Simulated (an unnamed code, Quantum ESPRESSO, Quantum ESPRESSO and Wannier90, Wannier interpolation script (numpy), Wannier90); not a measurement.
## free-standing square V monolayer, spacing 3.216 A: anomalous Hall and Nernst conductivities from Wannier functions

Wanted: a Wannier model of free-standing square V monolayer, spacing 3.216 A with spin–orbit coupling, checked against the run, and its Hall response.

Program: Quantum ESPRESSO and Wannier90. Level of theory: PBE, plane waves, spinors with spin–orbit coupling; Wannier interpolation. Results are calculated unless marked as measured.

### 1. The starting structure

The cell holds 1 atom: 1 V. Its edges and angles: a = 3.216 Å, b = 3.216 Å, c = 14.000 Å, α = 90.0°, β = 90.0°, γ = 90.0°. model lattice. Vacuum lies along c.

 

### 2. The state with spin–orbit coupling

Without spin–orbit coupling the anomalous Hall conductivity of a collinear magnet vanishes, so the run uses two-component states. It also sets the energy scale for the windows of the Wannier step. With the coupling on, the direction of the moments lowers the symmetry and decides which components may be finite.

Starting order: parallel moments, majority spin along (0.00, 0.00, 1.00).

File scf.in:

```
&control
  calculation = 'scf', prefix = 'w', outdir = './tmp', pseudo_dir = './pseudo'
/
&system
  ibrav = 0, nat = 1, ntyp = 1
  ecutwfc = 71
  occupations = 'smearing', smearing = 'fd', degauss = 0.003675
  nbnd = 29
  noncolin = .true., lspinorb = .true.
  starting_magnetization(1) = 0.173, angle1(1) = 0.0000, angle2(1) = 0.0000
/
&electrons
  conv_thr = 1e-09, mixing_beta = 0.2, mixing_mode = 'plain', electron_maxstep = 100
/
CELL_PARAMETERS angstrom
 3.21600000 0.00000000 0.00000000
 0.00000000 3.21600000 0.00000000
 0.00000000 0.00000000 14.00000000
ATOMIC_SPECIES
 V 1.0 V.upf
ATOMIC_POSITIONS crystal
 V 0.00000000 0.00000000 0.50000000
K_POINTS automatic
 5 5 1 0 0 0
```

On the command line:

```sh
> OMP_NUM_THREADS=1 mpirun -n 2 pw.x -nk 2 -in scf.in > scf.out
```

What it wrote:

```text
[excerpt: banner, timings and solver notes left out]
Program PWSCF v.7.5 starts
     bravais-lattice index     =            0
     lattice parameter (alat)  =       6.0774  a.u.
     unit-cell volume          =     977.1398 (a.u.)^3
     number of atoms/cell      =            1
     number of atomic types    =            1
     number of electrons       =        13.00
     number of Kohn-Sham states=           29
     kinetic-energy cutoff     =      71.0000  Ry
     charge density cutoff     =     284.0000  Ry
     scf convergence threshold =      1.0E-09
     mixing beta               =       0.2000
     number of iterations used =            8  plain     mixing
     Exchange-correlation= PBE
                           (   1   4   3   4   0   0   0)
     Noncollinear calculation with spin-orbit
     celldm(1)=   6.077359  celldm(2)=   0.000000  celldm(3)=   0.000000
     celldm(4)=   0.000000  celldm(5)=   0.000000  celldm(6)=   0.000000
     crystal axes: (cart. coord. in units of alat)
               a(1) = (   1.000000   0.000000   0.000000 )
               a(2) = (   0.000000   1.000000   0.000000 )
               a(3) = (   0.000000   0.000000   4.353234 )
     reciprocal axes: (cart. coord. in units 2 pi/alat)
               b(1) = (  1.000000  0.000000  0.000000 )
               b(2) = (  0.000000  1.000000  0.000000 )
               b(3) = (  0.000000  0.000000  0.229714 )
     PseudoPot. # 1 for V  read from file:
     ./pseudo/V.upf
     Pseudo is Norm-conserving + core correction, Zval = 13.0
     Generated using ONCVPSP code by D. R. Hamann
     atomic species   valence    mass     pseudopotential
     V                13.00     1.00000     V ( 1.00)
     16 Sym. Ops., with inversion, found
   Cartesian axes
     site n.     atom                  positions (alat units)
         1        V      tau(   1) = (   0.0000000   0.0000000   2.1766169  )
     number of k points=     6  Fermi-Dirac smearing, width (Ry)=  0.0037
                       cart. coord. in units 2pi/alat
        k(    1) = (   0.0000000   0.0000000   0.0000000), wk =   0.0400000
        k(    2) = (   0.0000000   0.2000000   0.0000000), wk =   0.1600000
        k(    3) = (   0.0000000   0.4000000   0.0000000), wk =   0.1600000
        k(    4) = (   0.2000000   0.2000000   0.0000000), wk =   0.1600000
        k(    5) = (   0.2000000   0.4000000   0.0000000), wk =   0.3200000
        k(    6) = (   0.4000000   0.4000000   0.0000000), wk =   0.1600000
     Dense  grid:    79033 G-vectors     FFT dimensions: (  36,  36, 144)
     Estimated max dynamical RAM per process >     218.13 MB
[... cut ...]
          k = 0.0000 0.4000 0.0000 (  9850 PWs)   bands (ev):
   -66.6670 -63.4840 -40.9546 -40.5077 -40.3656 -37.7647 -37.2659 -37.0090
    -3.7601  -2.7188  -2.3185  -2.0827  -1.9203  -1.8431  -1.5058  -0.2410
    -0.1496   0.8859   0.9917   1.2456   1.3428   1.5683   2.8259   3.4999
     3.8602   4.2487   4.6424   5.4007   5.4626
          k = 0.2000 0.2000 0.0000 (  9867 PWs)   bands (ev):
   -66.6683 -63.4854 -40.9454 -40.5090 -40.3603 -37.7539 -37.2607 -37.0106
    -4.4204  -2.8496  -2.8404  -2.2936  -2.2623  -1.8791  -1.8357  -0.1226
     0.0805   0.4487   0.7555   0.9807   1.0863   2.2426   2.7361   3.1469
     3.9433   4.3697   4.5128   4.8848   5.4335
          k = 0.2000 0.4000 0.0000 (  9857 PWs)   bands (ev):
   -66.6651 -63.4818 -40.9641 -40.5057 -40.3785 -37.7745 -37.2804 -37.0066
    -3.2111  -2.6110  -2.6013  -2.0530  -1.8938  -1.3643  -1.3559  -0.1164
     0.0401   0.9399   1.0190   1.2702   1.6813   2.1014   3.6218   3.8309
     4.4214   4.8078   5.2254   5.9815   6.0738
          k = 0.4000 0.4000 0.0000 (  9916 PWs)   bands (ev):
   -66.6620 -63.4785 -40.9806 -40.5025 -40.3979 -37.7921 -37.3019 -37.0027
    -3.3344  -2.4282  -2.3385  -1.9011  -1.5057  -1.1271  -0.2356   0.3414
     0.5016   1.2841   1.3172   1.6988   2.0752   3.8510   3.9734   4.6291
     5.3016   6.0261   6.4258   6.4868   6.5410
     the Fermi energy is    -1.8221 ev
!    total energy              =    -147.35234149 Ry
     estimated scf accuracy    <          9.9E-10 Ry
     smearing contrib. (-TS)   =      -0.00236386 Ry
     internal energy E=F+TS    =    -147.34997763 Ry
     The total energy is F=E-TS. E is the sum of the following terms:
     one-electron contribution =    -280.89908140 Ry
     hartree contribution      =     138.09585827 Ry
     xc contribution           =     -22.85648674 Ry
     ewald contribution        =      18.30973224 Ry
     total magnetization       =     0.00     0.00     4.09 Bohr mag/cell
     absolute magnetization    =     4.09 Bohr mag/cell
     convergence has been achieved in  16 iterations
     XML data file, charge density, pseudopotentials, collected wavefunctions
     Called by init_run:
     Called by electrons:
     Called by c_bands:
     Called by *egterg:
     Called by h_psi:
                                        0.00s GPU  (     195 calls)
     General routines
     Parallel routines
=------------------------------------------------------------------------------=
   JOB DONE.
=------------------------------------------------------------------------------=
=------------------------------------------------------------------------------=
   JOB DONE.
=------------------------------------------------------------------------------=
```

It took 44 s on 2 MPI ranks of Arm Neoverse V1, shared host.

Read from the output:

* Fermi energy: -1.822 eV
* magnetization: 0, 0, 4.09 μB
* absolute magnetization: 4.09 μB

Spin moment in the sphere by atom:

```tsv
atom	x (μB)	y (μB)	z (μB)	size
V1	0.00	0.00	3.37	3.37
```

The run ends ferromagnetic, in the typed pattern.

### 3. Reference path

A path that lies mostly off the mesh serves as the test of the interpolation.

File bands.in:

```
&control
  calculation = 'bands', prefix = 'w', outdir = './tmp', pseudo_dir = './pseudo', verbosity = 'low'
/
&system
  ibrav = 0, nat = 1, ntyp = 1
  ecutwfc = 71
  occupations = 'smearing', smearing = 'fd', degauss = 0.003675
  nbnd = 29
  noncolin = .true., lspinorb = .true.
  starting_magnetization(1) = 0.173, angle1(1) = 0.0000, angle2(1) = 0.0000
/
&electrons
  conv_thr = 1e-09, mixing_beta = 0.2, mixing_mode = 'plain', electron_maxstep = 100, diago_full_acc = .true.
/
CELL_PARAMETERS angstrom
 3.21600000 0.00000000 0.00000000
 0.00000000 3.21600000 0.00000000
 0.00000000 0.00000000 14.00000000
ATOMIC_SPECIES
 V 1.0 V.upf
ATOMIC_POSITIONS crystal
 V 0.00000000 0.00000000 0.50000000
K_POINTS crystal_b
4
 0.00000000 0.00000000 0.00000000 10
 0.00000000 0.50000000 0.00000000 10
 0.50000000 0.50000000 0.00000000 10
 0.00000000 0.00000000 0.00000000 10
```

On the command line:

```sh
> OMP_NUM_THREADS=1 mpirun -n 2 pw.x -nk 2 -in bands.in > bands.out
```

What it wrote:

```text
[excerpt: banner, timings and solver notes left out]
[banner, memory and clock lines left out]
     bravais-lattice index     =            0
     lattice parameter (alat)  =       6.0774  a.u.
     unit-cell volume          =     977.1398 (a.u.)^3
     number of atoms/cell      =            1
     number of atomic types    =            1
     number of electrons       =        13.00
     number of Kohn-Sham states=           29
     kinetic-energy cutoff     =      71.0000  Ry
     charge density cutoff     =     284.0000  Ry
     Exchange-correlation= PBE
[...]
-0.5571  -0.0844   0.3453   1.4321   1.4978   1.5067   1.7024   2.1479
     2.7920   3.2816   3.3696   3.9628   6.3800
          k = 0.0000 0.0000 0.0000 (  9883 PWs)   bands (ev):
   -66.6724 -63.4899 -40.9232 -40.5132 -40.3364 -37.7296 -37.2345 -37.0157
    -5.6735  -4.1059  -3.3155  -2.5247  -1.6015  -1.5744  -1.3835  -1.3439
    -0.5856  -0.1023   0.3085   1.4482   1.4748   1.5474   1.6341   2.0826
     2.7135   3.1918   3.3038   3.9037   6.3020
     XML data file, pseudopotentials, collected wavefunctions
                                        0.00s GPU  (     851 calls)
                                        0.00s GPU  (     851 calls)
```

The job ended after 1.9 min (2 MPI ranks).

### 4. Non-self-consistent run

This interface needs every point of a uniform mesh, without symmetry, and many empty states for the outer window.

File nscf.in:

```
&control
  calculation = 'nscf', prefix = 'w', outdir = './tmp', pseudo_dir = './pseudo', verbosity = 'low'
/
&system
  ibrav = 0, nat = 1, ntyp = 1
  ecutwfc = 71
  occupations = 'smearing', smearing = 'fd', degauss = 0.003675
  nbnd = 89
  noncolin = .true., lspinorb = .true.
  starting_magnetization(1) = 0.173, angle1(1) = 0.0000, angle2(1) = 0.0000
  nosym = .true., noinv = .true.
/
&electrons
  conv_thr = 1e-09, mixing_beta = 0.2, mixing_mode = 'plain', electron_maxstep = 100, diago_full_acc = .true.
/
CELL_PARAMETERS angstrom
 3.21600000 0.00000000 0.00000000
 0.00000000 3.21600000 0.00000000
 0.00000000 0.00000000 14.00000000
ATOMIC_SPECIES
 V 1.0 V.upf
ATOMIC_POSITIONS crystal
 V 0.00000000 0.00000000 0.50000000
K_POINTS crystal
16
 0.0000000000 0.0000000000 0.0000000000 0.06250000
 0.0000000000 0.2500000000 0.0000000000 0.06250000
 0.0000000000 0.5000000000 0.0000000000 0.06250000
 ... (the rest of the uniform mesh)
```

On the command line:

```sh
> OMP_NUM_THREADS=1 mpirun -n 2 pw.x -nk 2 -in nscf.in > nscf.out
```

What it wrote:

```text
[excerpt: banner, timings and solver notes left out]
[banner, memory and clock lines left out]
     bravais-lattice index     =            0
     lattice parameter (alat)  =       6.0774  a.u.
     unit-cell volume          =     977.1398 (a.u.)^3
     number of atoms/cell      =            1
     number of atomic types    =            1
     number of electrons       =        13.00
     number of Kohn-Sham states=           89
     kinetic-energy cutoff     =      71.0000  Ry
     charge density cutoff     =     284.0000  Ry
[...]
14.0415  14.3357  15.1324  15.2928  15.5756  15.6580  15.9051  15.9119
    15.9421  16.1516  16.5586  16.5745  17.8461  18.1110  18.2530  19.0693
    19.3654  19.5739  19.7476  19.8134  19.9273  20.0553  20.2992  20.5136
    20.6062  20.7278  20.7631  20.8964  20.9291  21.2178  21.4633  21.5163
    21.6721
     the Fermi energy is    -1.9109 ev
     (compare with:    -1.8221 eV, computed in scf)
     XML data file, pseudopotentials, collected wavefunctions
                                        0.00s GPU  (     598 calls)
                                        0.00s GPU  (     598 calls)
```

The job ended after 4.4 min (2 MPI ranks).

### 5. Overlaps, projections and spin matrices

Overlaps between neighbouring points give spreads and the position operator; the spin matrices serve the spin current.

File pw2wan.in:

```
&inputpp
  outdir = './tmp', prefix = 'w', seedname = 'w'
  write_mmn = .true., write_amn = .true., write_spn = .true., spn_formatted = .true.
/
```

On the command line:

```sh
> OMP_NUM_THREADS=1 mpirun -n 2 pw2wannier90.x -in pw2wan.in > pw2wannier90.out
```

What it wrote:

```text
[excerpt: banner, timings and solver notes left out]
[banner, memory and clock lines left out]
     Reading nscf_save data
     ./tmp/w.save/
     IMPORTANT: XC functional enforced from input :
     Exchange-correlation= PBE
                           (   1   4   3   4   0   0   0)
     Any further DFT definition will be discarded
     Please, verify this is what you really want
     Reading collected, re-writing distributed wavefunctions
      Spin CASE ( non-collinear )
  Wannier mode is: standalone
  -----------------
  *** Reading nnkp
  -----------------
[...]
0.000000    0.000000    2.176617  1  1  1    1.000000
[... cut ...]
  *** Compute  A projections
  Number of local k points =       16
  AMN calculated
  ---------------
  *** Compute  M
  ---------------
  Number of local k points =       16
  MMN calculated
  ------------------
  *** Compute  Spin
  ------------------
  Number of local k points =       16
  SPIN calculated
  *** Orbital terms are not computed
  *** SHC terms are not computed
  ----------------
  *** Write bands
  ----------------
  *** Plot info is not printed
  *** Parity info is not printed
  ------------
  *** Stop pp
  ------------
     Internal routines:
     Internal routines:
```

It took 37 s on 2 MPI ranks; 75 s of CPU time.

### 6. Wannier90

The subspace is chosen for smoothness across the zone with the frozen states kept; with no localisation steps the functions are the projections of the trial orbitals on that subspace.

File w.win:

```
num_wann = 18
num_bands = 81
exclude_bands = 1-8
dis_win_max = 19.81
dis_froz_max = 1.18
dis_num_iter = 40
dis_conv_tol = 1e-7
dis_mix_ratio = 0.8
num_iter = 0
conv_tol = 1e-6
conv_window = 4
num_print_cycles = 50
guiding_centres = true
spinors = true
spn_formatted = true
write_u_matrices = true
begin projections
f=0.000000,0.000000,0.500000:s;p;d
end projections
begin unit_cell_cart
ang
 3.21600000 0.00000000 0.00000000
 0.00000000 3.21600000 0.00000000
 0.00000000 0.00000000 14.00000000
end unit_cell_cart
begin atoms_frac
V 0.00000000 0.00000000 0.50000000
end atoms_frac
mp_grid = 4 4 1
begin kpoints
 0.0000000000 0.0000000000 0.0000000000
 0.0000000000 0.2500000000 0.0000000000
 0.0000000000 0.5000000000 0.0000000000
 ... (the rest of the uniform mesh)
end kpoints
```

On the command line:

```sh
> OMP_NUM_THREADS=1 mpirun -n 2 wannier90.x w > wannier90.out
```

What it wrote:

```text
[excerpt: banners, tables of k-points and intermediate centres left out]
                                    SYSTEM
                                    ------
                              Lattice Vectors (Ang)
                    a_1     3.216000   0.000000   0.000000
                    a_2     0.000000   3.216000   0.000000
                    a_3     0.000000   0.000000  14.000000
                   Unit Cell Volume:     144.79718  (Ang^3)
                        Reciprocal-Space Vectors (Ang^-1)
                    b_1     1.953727   0.000000   0.000000
                    b_2     0.000000   1.953727   0.000000
                    b_3     0.000000   0.000000   0.448799
 *----------------------------------------------------------------------------*
 |   Site       Fractional Coordinate          Cartesian Coordinate (Ang)     |
 +----------------------------------------------------------------------------+
 | v    1   0.00000   0.00000   0.50000   |    0.00000   0.00000   7.00000    |
 *----------------------------------------------------------------------------*
                                ------------
                                K-POINT GRID
                                ------------
             Grid size =  4 x  4 x  1      Total points =   16
 *---------------------------------- MAIN ------------------------------------*
 |  Number of Wannier Functions               :                18             |
 |  Number of Objective Wannier Functions     :                18             |
 |  Number of input Bloch states              :                81             |
 |  Output verbosity (1=low, 5=high)          :                 1             |
[... cut ...]
 |  Iter     Omega_I(i-1)      Omega_I(i)      Delta (frac.)    Time   |<-- DIS
 +---------------------------------------------------------------------+<-- DIS
[... further iterations ...]
             <<<      Delta < 1.000E-07  over  3 iterations     >>>
             <<< Disentanglement convergence criteria satisfied >>>
        Final Omega_I    20.50169320 (Ang^2)
 +----------------------------------------------------------------------------+
 Writing checkpoint file w.chk... done
 *------------------------------- WANNIERISE ---------------------------------*
[... further iterations ...]
 | Iter  Delta Spread     RMS Gradient      Spread (Ang^2)  |<-- CONV
 +--------------------------------------------------------------------+<-- CONV
 Initial State
      0     0.333E+02     0.0000000000       33.2521704018  <-- CONV
 Final State
  WF centre and spread    1  (  0.000000, -0.000000,  7.000000 )     2.47482112
  WF centre and spread    2  (  0.000000,  0.000000,  7.000000 )     2.55052474
  WF centre and spread    3  ( -0.000000,  0.000000,  7.000000 )     4.09204634
  WF centre and spread    4  (  0.000000, -0.000000,  7.000000 )     3.23916457
  WF centre and spread    5  (  0.000000,  0.000000,  7.000000 )     2.71468106
  WF centre and spread    6  ( -0.000000,  0.000000,  7.000000 )     2.92234963
  WF centre and spread    7  ( -0.000000,  0.000000,  7.000000 )     2.71468106
  WF centre and spread    8  ( -0.000000, -0.000000,  7.000000 )     2.92234963
  WF centre and spread    9  (  0.000000, -0.000000,  7.000000 )     0.84742736
  WF centre and spread   10  ( -0.000000,  0.000000,  7.000000 )     1.30654676
  WF centre and spread   11  ( -0.000000,  0.000000,  7.000000 )     0.85953699
  WF centre and spread   12  (  0.000000,  0.000000,  7.000000 )     1.20979812
  WF centre and spread   13  (  0.000000, -0.000000,  7.000000 )     0.85953699
  WF centre and spread   14  ( -0.000000, -0.000000,  7.000000 )     1.20979812
  WF centre and spread   15  ( -0.000000,  0.000000,  7.000000 )     0.73356489
  WF centre and spread   16  ( -0.000000, -0.000000,  7.000000 )     0.76941925
  WF centre and spread   17  ( -0.000000, -0.000000,  7.000000 )     0.82265978
  WF centre and spread   18  (  0.000000,  0.000000,  7.000000 )     1.00326399
  Sum of centres and spreads (  0.000000, -0.000000,126.000000 )    33.25217040
         Spreads (Ang^2)       Omega I      =    20.501693203
        ================       Omega D      =     0.000076266
                               Omega OD     =    12.750400932
    Final Spread (Ang^2)       Omega Total  =    33.252170402
 Writing checkpoint file w.chk... done
 *---------------------------------------------------------------------------*
 |                               PLOTTING                                    |
 *---------------------------------------------------------------------------*
 All done: wannier90 exiting
```

Read from the output:

```
gauge-invariant spread : 20.50 Å²
diagonal spread        : 7.63e-5 Å²
off-diagonal spread    : 12.75 Å²
total spread           : 33.25 Å²
```

[end of part 1 of 2]

[Logs and program files are shortened in this print: banners, set-up blocks, solver, clock and traceback lines can be left out without a mark of their own.]

[Logs are printed without paths, hosts, clocks, repeated set-up lines and the standing remarks that a program may print on its own settings, such as how far it seeks lower states.]

[Hosts, paths, dates, database ids (printed as entryN), source tags and the programs' standing remarks are cut or masked in the printed files.]

[Where a cell is said to come from a database of computed structures, the database is the Materials Project.]

[Lattice constants of own cells that a recipe calls measured were typed without a cited source.]
